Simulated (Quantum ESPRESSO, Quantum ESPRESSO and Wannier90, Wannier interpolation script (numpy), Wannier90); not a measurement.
# Spin Hall response of honeycomb sheet of Sn

How well does honeycomb sheet of Sn turn a charge current into a spin current?

Program: Quantum ESPRESSO and Wannier90. Level of theory: PBE, plane waves, spinors with spin–orbit coupling; Wannier interpolation. Results are calculated unless marked as measured.

## (1) The starting structure

The cell holds 2 atoms: 2 Sn. Its edges and angles: a = 4.660 Å, b = 4.660 Å, c = 13.700 Å, α = 90.0°, β = 90.0°, γ = 120.0°. own sheet built from covalent radii, 13 A of vacuum; start for a relaxation. Vacuum lies along c.

Structure file:

```cif
data_structure
_symmetry_space_group_name_H-M 'P 1'
_symmetry_Int_Tables_number 1
_cell_length_a 4.6600
_cell_length_b 4.6600
_cell_length_c 13.7000
_cell_angle_alpha 90.000
_cell_angle_beta 90.000
_cell_angle_gamma 120.000
_cell_volume 257.64
loop_
_atom_site_label
_atom_site_type_symbol
_atom_site_fract_x
_atom_site_fract_y
_atom_site_fract_z
_atom_site_occupancy
Sn1 Sn 0.33333 0.66667 0.52555 1
Sn2 Sn 0.66667 0.33333 0.47445 1
```

 

## (2) Coarse relaxation

The built sheet is only a guess, so atoms and in-plane cell are relaxed first, cheaply: no spin–orbit coupling and a coarse mesh. The height of the cell is held.

relax.in reads:

```
&control
  calculation = 'vc-relax', prefix = 'w', outdir = './tmp', pseudo_dir = './pseudo', forc_conv_thr = 2e-03, etot_conv_thr = 1e-5, nstep = 45
/
&system
  ibrav = 0, nat = 2, ntyp = 1
  ecutwfc = 65
  occupations = 'smearing', smearing = 'fd', degauss = 0.003675
/
&electrons
  conv_thr = 1e-09, mixing_beta = 0.4, electron_maxstep = 100
/
&ions
/
&cell
  cell_dofree = '2Dxy', press_conv_thr = 2.0
/
CELL_PARAMETERS angstrom
 4.6599570000 0.0000000000 0.0000000000
 -2.3299790000 4.0356410000 0.0000000000
 0.0000000000 0.0000000000 13.7000000000
ATOMIC_SPECIES
 Sn 1.0 Sn.upf
ATOMIC_POSITIONS crystal
 Sn 0.3333333300 0.6666666700 0.5255474500
 Sn 0.6666666700 0.3333333300 0.4744525500
K_POINTS automatic
 4 4 1 0 0 0
```

Launch:

```console
$ OMP_NUM_THREADS=1 mpirun -n 4 pw.x -nk 4 -in relax.in > relax.out
```

Output:

```text
[excerpt: banner, timings and solver notes left out]
Program PWSCF v.7.5 starts
     bravais-lattice index     =            0
     lattice parameter (alat)  =       8.8060  a.u.
     unit-cell volume          =    1738.6478 (a.u.)^3
     number of atoms/cell      =            2
     number of atomic types    =            1
     number of electrons       =        28.00
     number of Kohn-Sham states=           18
[...]
Called by electrons:
     Called by c_bands:
     Called by *egterg:
     Called by h_psi:
                                        0.00s GPU  (     245 calls)
     General routines
     Parallel routines
=------------------------------------------------------------------------------=
   JOB DONE.
=------------------------------------------------------------------------------=
=------------------------------------------------------------------------------=
   JOB DONE.
=------------------------------------------------------------------------------=
[key lines of the parts left out:]
!    total energy              =    -315.15974602 Ry
the Fermi energy is    -1.0140 ev
convergence has been achieved in  10 iterations
```

Elapsed: 41 s, on 4 MPI ranks of Arm Neoverse V1, shared host; 2.8 min of CPU time.

Over 7 geometries the lattice constant goes from 4.660 to 4.674 Å and the thickness between the outer atoms from 0.70 to 0.86 Å; the total force ends at 0.0077 eV/Å.

## (3) Relaxation

A finer mesh and a tighter force limit finish the relaxation; a new start also renews the basis for the changed cell.

relax.in reads:

```
&control
  calculation = 'vc-relax', prefix = 'w', outdir = './tmp', pseudo_dir = './pseudo', forc_conv_thr = 4e-04, etot_conv_thr = 1e-5, nstep = 45
/
&system
  ibrav = 0, nat = 2, ntyp = 1
  ecutwfc = 65
  occupations = 'smearing', smearing = 'fd', degauss = 0.003675
/
&electrons
  conv_thr = 1e-09, mixing_beta = 0.4, electron_maxstep = 100
/
&ions
/
&cell
  cell_dofree = '2Dxy', press_conv_thr = 0.5
/
CELL_PARAMETERS angstrom
 4.6740963869 0.0000000000 0.0000000000
 -2.3370481935 4.0478862108 0.0000000000
 0.0000000000 0.0000000000 13.7000000000
ATOMIC_SPECIES
 Sn 1.0 Sn.upf
ATOMIC_POSITIONS crystal
 Sn 0.3333333333 0.6666666667 0.5313263985
 Sn 0.6666666667 0.3333333333 0.4686736015
K_POINTS automatic
 6 6 1 0 0 0
```

Output:

```text
[excerpt: banner, timings and solver notes left out]
[banner, memory and clock lines left out]
     bravais-lattice index     =            0
     lattice parameter (alat)  =       8.8328  a.u.
     unit-cell volume          =    1749.2147 (a.u.)^3
     number of atoms/cell      =            2
     number of atomic types    =            1
     number of electrons       =        28.00
     number of Kohn-Sham states=           18
[...]
total   stress  (Ry/bohr**3)                   (kbar)     P=       -0.85
  -0.00000192  -0.00000000  -0.00000000           -0.28       -0.00       -0.00
  -0.00000000  -0.00000192  -0.00000000           -0.00       -0.28       -0.00
  -0.00000000  -0.00000000  -0.00001345           -0.00       -0.00       -1.98
     XML data file, charge density, pseudopotentials, collected wavefunctions
                                        0.00s GPU  (     545 calls)
                                        0.00s GPU  (     545 calls)
[key lines of the parts left out:]
!    total energy              =    -315.16307711 Ry
the Fermi energy is    -1.0460 ev
convergence has been achieved in  10 iterations
```

The job ended after 86 s (4 MPI ranks).

Over 10 geometries the lattice constant goes from 4.674 to 4.652 Å and the thickness between the outer atoms from 0.86 to 0.87 Å; the total force ends at 0.0063 eV/Å.

## (4) SCF on spinors

Without spin–orbit coupling the spin Hall conductivity of a non-magnetic crystal vanishes, so the run uses two-component states. It also sets the energy scale for the windows of the Wannier step.

scf.in reads:

```
&control
  calculation = 'scf', prefix = 'w', outdir = './tmp', pseudo_dir = './pseudo'
/
&system
  ibrav = 0, nat = 2, ntyp = 1
  ecutwfc = 61
  occupations = 'smearing', smearing = 'fd', degauss = 0.003675
  nbnd = 39
  noncolin = .true., lspinorb = .true.
/
&electrons
  conv_thr = 1e-09, mixing_beta = 0.4, mixing_mode = 'plain', electron_maxstep = 100
/
CELL_PARAMETERS angstrom
 4.65212542 0.00000000 0.00000000
 -2.32606271 4.02885880 0.00000000
 0.00000000 0.00000000 13.70000000
ATOMIC_SPECIES
 Sn 1.0 Sn.upf
ATOMIC_POSITIONS crystal
 Sn 0.33333333 0.66666667 0.53166165
 Sn 0.66666667 0.33333333 0.46833835
K_POINTS automatic
 5 5 1 0 0 0
```

Launch:

```console
$ OMP_NUM_THREADS=1 mpirun -n 4 pw.x -nk 4 -in scf.in > scf.out
```

Output:

```text
[excerpt: banner, timings and solver notes left out]
[banner, memory and clock lines left out]
     bravais-lattice index     =            0
     lattice parameter (alat)  =       8.7912  a.u.
     unit-cell volume          =    1732.8087 (a.u.)^3
     number of atoms/cell      =            2
     number of atomic types    =            1
     number of electrons       =        28.00
     number of Kohn-Sham states=           39
     kinetic-energy cutoff     =      61.0000  Ry
     charge density cutoff     =     244.0000  Ry
     scf convergence threshold =      1.0E-09
     mixing beta               =       0.4000
     number of iterations used =            8  plain     mixing
     Exchange-correlation= PBE
                           (   1   4   3   4   0   0   0)
     Non magnetic calculation with spin-orbit
     celldm(1)=   8.791243  celldm(2)=   0.000000  celldm(3)=   0.000000
     celldm(4)=   0.000000  celldm(5)=   0.000000  celldm(6)=   0.000000
     crystal axes: (cart. coord. in units of alat)
               a(1) = (   1.000000   0.000000   0.000000 )
               a(2) = (  -0.500000   0.866025   0.000000 )
               a(3) = (   0.000000   0.000000   2.944891 )
     reciprocal axes: (cart. coord. in units 2 pi/alat)
               b(1) = (  1.000000  0.577350 -0.000000 )
               b(2) = (  0.000000  1.154701  0.000000 )
               b(3) = (  0.000000 -0.000000  0.339571 )
     PseudoPot. # 1 for Sn read from file:
     ./pseudo/Sn.upf
     Pseudo is Norm-conserving + core correction, Zval = 14.0
     Generated using ONCVPSP code by D. R. Hamann
     atomic species   valence    mass     pseudopotential
     Sn               14.00     1.00000     Sn( 1.00)
     12 Sym. Ops., with inversion, found
   Cartesian axes
     site n.     atom                  positions (alat units)
         1        Sn     tau(   1) = (  -0.0000000   0.5773503   1.5656853  )
         2        Sn     tau(   2) = (   0.5000000   0.2886751   1.3792052  )
     number of k points=     5  Fermi-Dirac smearing, width (Ry)=  0.0037
                       cart. coord. in units 2pi/alat
        k(    1) = (   0.0000000   0.0000000   0.0000000), wk =   0.0400000
        k(    2) = (   0.0000000   0.2309401   0.0000000), wk =   0.2400000
        k(    3) = (   0.0000000   0.4618802   0.0000000), wk =   0.2400000
        k(    4) = (   0.2000000   0.3464102   0.0000000), wk =   0.2400000
        k(    5) = (   0.2000000   0.5773503   0.0000000), wk =   0.2400000
     Dense  grid:   111489 G-vectors     FFT dimensions: (  45,  45, 135)
     Initial potential from superposition of free atoms
[... cut ...]
     total energy              =    -315.00697845 Ry
     estimated scf accuracy    <       0.00000002 Ry
     iteration #  8     ecut=    61.00 Ry     beta= 0.40
     End of self-consistent calculation
          k = 0.0000 0.0000 0.0000 ( 13877 PWs)   bands (ev):
   -22.8878 -22.8878 -22.8785 -22.8785 -22.8436 -22.8436 -22.7790 -22.7790
   -21.9380 -21.9380 -21.8470 -21.8470 -21.7884 -21.7884 -21.7554 -21.7554
   -21.7210 -21.7210 -21.6396 -21.6396 -10.2910 -10.2910  -4.1708  -4.1708
    -1.4795  -1.4795  -1.0161  -1.0161  -0.7094  -0.7094   0.9884   0.9884
     2.1107   2.1107   2.3888   2.3888   3.1663   3.1663   3.3409
          k = 0.0000 0.2309 0.0000 ( 13925 PWs)   bands (ev):
   -22.8888 -22.8888 -22.8795 -22.8795 -22.8384 -22.8384 -22.7839 -22.7839
   -21.9240 -21.9240 -21.8555 -21.8555 -21.7959 -21.7959 -21.7746 -21.7746
   -21.6922 -21.6922 -21.6425 -21.6425  -9.9499  -9.9499  -4.8760  -4.8760
    -2.5874  -2.5874  -1.7904  -1.7904   0.5510   0.5510   0.9809   0.9809
     2.5243   2.5243   3.2778   3.2778   3.4137   3.4137   3.6834
          k = 0.0000 0.4619 0.0000 ( 13931 PWs)   bands (ev):
   -22.8918 -22.8918 -22.8764 -22.8764 -22.8302 -22.8302 -22.7940 -22.7940
   -21.8993 -21.8993 -21.8628 -21.8628 -21.8335 -21.8335 -21.7604 -21.7604
   -21.6713 -21.6713 -21.6483 -21.6483  -9.0337  -9.0337  -6.7141  -6.7141
    -2.4220  -2.4220  -2.1845  -2.1845  -0.2165  -0.2165   0.6407   0.6407
     3.2442   3.2442   4.3737   4.3738   4.4357   4.4357   4.9107
          k = 0.2000 0.3464 0.0000 ( 13959 PWs)   bands (ev):
   -22.8929 -22.8929 -22.8749 -22.8749 -22.8354 -22.8354 -22.7892 -22.7892
   -21.9065 -21.9065 -21.8601 -21.8601 -21.8242 -21.8242 -21.7610 -21.7610
   -21.6912 -21.6912 -21.6352 -21.6352  -9.2972  -9.2972  -6.1859  -6.1859
    -2.9196  -2.9196  -2.2261  -2.2261   0.2504   0.2504   2.0486   2.0486
     2.5878   2.5878   3.5880   3.5880   3.6596   3.6596   4.5015
          k = 0.2000 0.5774 0.0000 ( 13981 PWs)   bands (ev):
   -22.8960 -22.8960 -22.8686 -22.8686 -22.8385 -22.8385 -22.7904 -22.7904
   -21.9006 -21.9006 -21.8536 -21.8536 -21.8393 -21.8393 -21.7506 -21.7506
   -21.7061 -21.7061 -21.6242 -21.6242  -8.4237  -8.4237  -7.4078  -7.4078
    -3.4767  -3.4767  -1.5189  -1.5189  -0.6223  -0.6223   2.2459   2.2459
     3.0032   3.0032   4.0681   4.0681   4.6112   4.6112   5.2754
     the Fermi energy is    -0.8819 ev
!    total energy              =    -315.00697846 Ry
     estimated scf accuracy    <          9.2E-10 Ry
     smearing contrib. (-TS)   =      -0.00017080 Ry
     internal energy E=F+TS    =    -315.00680766 Ry
     The total energy is F=E-TS. E is the sum of the following terms:
     one-electron contribution =    -564.03091948 Ry
     hartree contribution      =     289.25781433 Ry
     xc contribution           =     -87.94845607 Ry
     ewald contribution        =      47.71475357 Ry
     convergence has been achieved in   8 iterations
     XML data file, charge density, pseudopotentials, collected wavefunctions
                                        0.00s GPU  (      97 calls)
                                        0.00s GPU  (      97 calls)
```

It took 40 s on 4 MPI ranks; 2.7 min of CPU time.

This step gave:

```yaml
fermi_energy: -0.8819 eV
```

The run, held to time reversal, converged; its Fermi energy lies at -0.88 eV on this program's zero.

## (5) States along a path

A path that lies mostly off the mesh serves as the test of the interpolation.

bands.in reads:

```
&control
  calculation = 'bands', prefix = 'w', outdir = './tmp', pseudo_dir = './pseudo', verbosity = 'low'
/
&system
  ibrav = 0, nat = 2, ntyp = 1
  ecutwfc = 61
  occupations = 'smearing', smearing = 'fd', degauss = 0.003675
  nbnd = 39
  noncolin = .true., lspinorb = .true.
/
&electrons
  conv_thr = 1e-09, mixing_beta = 0.4, mixing_mode = 'plain', electron_maxstep = 100, diago_full_acc = .true.
/
CELL_PARAMETERS angstrom
 4.65212542 0.00000000 0.00000000
 -2.32606271 4.02885880 0.00000000
 0.00000000 0.00000000 13.70000000
ATOMIC_SPECIES
 Sn 1.0 Sn.upf
ATOMIC_POSITIONS crystal
 Sn 0.33333333 0.66666667 0.53166165
 Sn 0.66666667 0.33333333 0.46833835
K_POINTS crystal_b
4
 0.00000000 0.00000000 0.00000000 10
 0.50000000 0.00000000 0.00000000 10
 0.33333333 0.33333333 0.00000000 10
 0.00000000 0.00000000 0.00000000 10
```

Launch:

```console
$ OMP_NUM_THREADS=1 mpirun -n 4 pw.x -nk 4 -in bands.in > bands.out
```

Output:

```text
[excerpt: banner, timings and solver notes left out]
[banner, memory and clock lines left out]
     bravais-lattice index     =            0
     lattice parameter (alat)  =       8.7912  a.u.
     unit-cell volume          =    1732.8087 (a.u.)^3
     number of atoms/cell      =            2
     number of atomic types    =            1
     number of electrons       =        28.00
     number of Kohn-Sham states=           39
     kinetic-energy cutoff     =      61.0000  Ry
     charge density cutoff     =     244.0000  Ry
     Exchange-correlation= PBE
[...]
2.1262   2.1262   2.4275   2.4275   3.1870   3.1870   3.3698
          k = 0.0000 0.0000 0.0000 ( 13877 PWs)   bands (ev):
   -22.8878 -22.8878 -22.8785 -22.8785 -22.8436 -22.8436 -22.7790 -22.7790
   -21.9380 -21.9380 -21.8470 -21.8470 -21.7884 -21.7884 -21.7554 -21.7554
   -21.7210 -21.7210 -21.6396 -21.6396 -10.2910 -10.2910  -4.1708  -4.1708
    -1.4795  -1.4795  -1.0161  -1.0161  -0.7094  -0.7094   0.9884   0.9884
     2.1107   2.1107   2.3887   2.3887   3.1663   3.1663   3.3409
     XML data file, pseudopotentials, collected wavefunctions
                                        0.00s GPU  (     449 calls)
                                        0.00s GPU  (     449 calls)
```

Elapsed: 2.3 min, on 4 MPI ranks.

## (6) States on the Wannier mesh

This interface needs every point of a uniform mesh, without symmetry, and many empty states for the outer window.

nscf.in reads:

```
&control
  calculation = 'nscf', prefix = 'w', outdir = './tmp', pseudo_dir = './pseudo', verbosity = 'low'
/
&system
  ibrav = 0, nat = 2, ntyp = 1
  ecutwfc = 61
  occupations = 'smearing', smearing = 'fd', degauss = 0.003675
  nbnd = 74
  noncolin = .true., lspinorb = .true.
  nosym = .true., noinv = .true.
/
&electrons
  conv_thr = 1e-09, mixing_beta = 0.4, mixing_mode = 'plain', electron_maxstep = 100, diago_full_acc = .true.
/
CELL_PARAMETERS angstrom
 4.65212542 0.00000000 0.00000000
 -2.32606271 4.02885880 0.00000000
 0.00000000 0.00000000 13.70000000
ATOMIC_SPECIES
 Sn 1.0 Sn.upf
ATOMIC_POSITIONS crystal
 Sn 0.33333333 0.66666667 0.53166165
 Sn 0.66666667 0.33333333 0.46833835
K_POINTS crystal
16
 0.0000000000 0.0000000000 0.0000000000 0.06250000
 0.0000000000 0.2500000000 0.0000000000 0.06250000
 0.0000000000 0.5000000000 0.0000000000 0.06250000
 ... (the rest of the uniform mesh)
```

Launch:

```console
$ OMP_NUM_THREADS=1 mpirun -n 4 pw.x -nk 4 -in nscf.in > nscf.out
```

Output:

```text
[excerpt: banner, timings and solver notes left out]
[banner, memory and clock lines left out]
     bravais-lattice index     =            0
     lattice parameter (alat)  =       8.7912  a.u.
     unit-cell volume          =    1732.8087 (a.u.)^3
     number of atoms/cell      =            2
     number of atomic types    =            1
     number of electrons       =        28.00
     number of Kohn-Sham states=           74
     kinetic-energy cutoff     =      61.0000  Ry
     charge density cutoff     =     244.0000  Ry
[...]
5.3585   5.3585   5.5835   5.5835   6.1545   6.1545   7.1438   7.1438
     7.4119   7.4119   7.4955   7.4955   7.5887   7.5887   8.1424   8.1424
     8.4465   8.4465   8.6476   8.6476   9.1906   9.1906   9.7472   9.7472
     9.7979   9.7979  10.7796  10.7796  10.8646  10.8646  11.3386  11.3386
    11.4882  11.4882
     the Fermi energy is    -0.8632 ev
     (compare with:    -0.8819 eV, computed in scf)
     XML data file, pseudopotentials, collected wavefunctions
                                        0.00s GPU  (     237 calls)
                                        0.00s GPU  (     237 calls)
```

It took 3.1 min on 4 MPI ranks.

## (7) Overlaps, projections and spin matrices

Overlaps between neighbouring points give spreads and the position operator; the spin matrices serve the spin current.

pw2wan.in reads:

```
&inputpp
  outdir = './tmp', prefix = 'w', seedname = 'w'
  write_mmn = .true., write_amn = .true., write_spn = .true., spn_formatted = .true.
/
```

Launch:

```console
$ OMP_NUM_THREADS=1 mpirun -n 4 pw2wannier90.x -in pw2wan.in > pw2wannier90.out
```

Output:

```text
[excerpt: banner, timings and solver notes left out]
[banner, memory and clock lines left out]
     Reading nscf_save data
     ./tmp/w.save/
     IMPORTANT: XC functional enforced from input :
     Exchange-correlation= PBE
                           (   1   4   3   4   0   0   0)
     Any further DFT definition will be discarded
     Please, verify this is what you really want
     Reading collected, re-writing distributed wavefunctions
      Spin CASE ( non-collinear )
  Wannier mode is: standalone
  -----------------
  *** Reading nnkp
  -----------------
[...]
-0.000005    0.577353    1.565680  1  1  1    1.000000
[... cut ...]
  *** Compute  A projections
  Number of local k points =       16
  AMN calculated
  ---------------
  *** Compute  M
  ---------------
  Number of local k points =       16
  MMN calculated
  ------------------
  *** Compute  Spin
  ------------------
  Number of local k points =       16
  SPIN calculated
  *** Orbital terms are not computed
  *** SHC terms are not computed
  ----------------
  *** Write bands
  ----------------
  *** Plot info is not printed
  *** Parity info is not printed
  ------------
  *** Stop pp
  ------------
     Internal routines:
     Internal routines:
```

Wall time 24 s (4 MPI ranks); 94 s of CPU time.

(Continued in part 2 of 3.)

[Logs and program files are shortened in this print: banners, set-up blocks, solver, clock and traceback lines can be left out without a mark of their own.]

[Logs are printed without paths, hosts, clocks, repeated set-up lines and the standing remarks that a program may print on its own settings, such as how far it seeks lower states.]

[Hosts, paths, dates, database ids (printed as entryN), source tags and the programs' standing remarks are cut or masked in the printed files.]

[Where a cell is said to come from a database of computed structures, the database is the Materials Project.]

[Lattice constants of own cells that a recipe calls measured were typed without a cited source.]
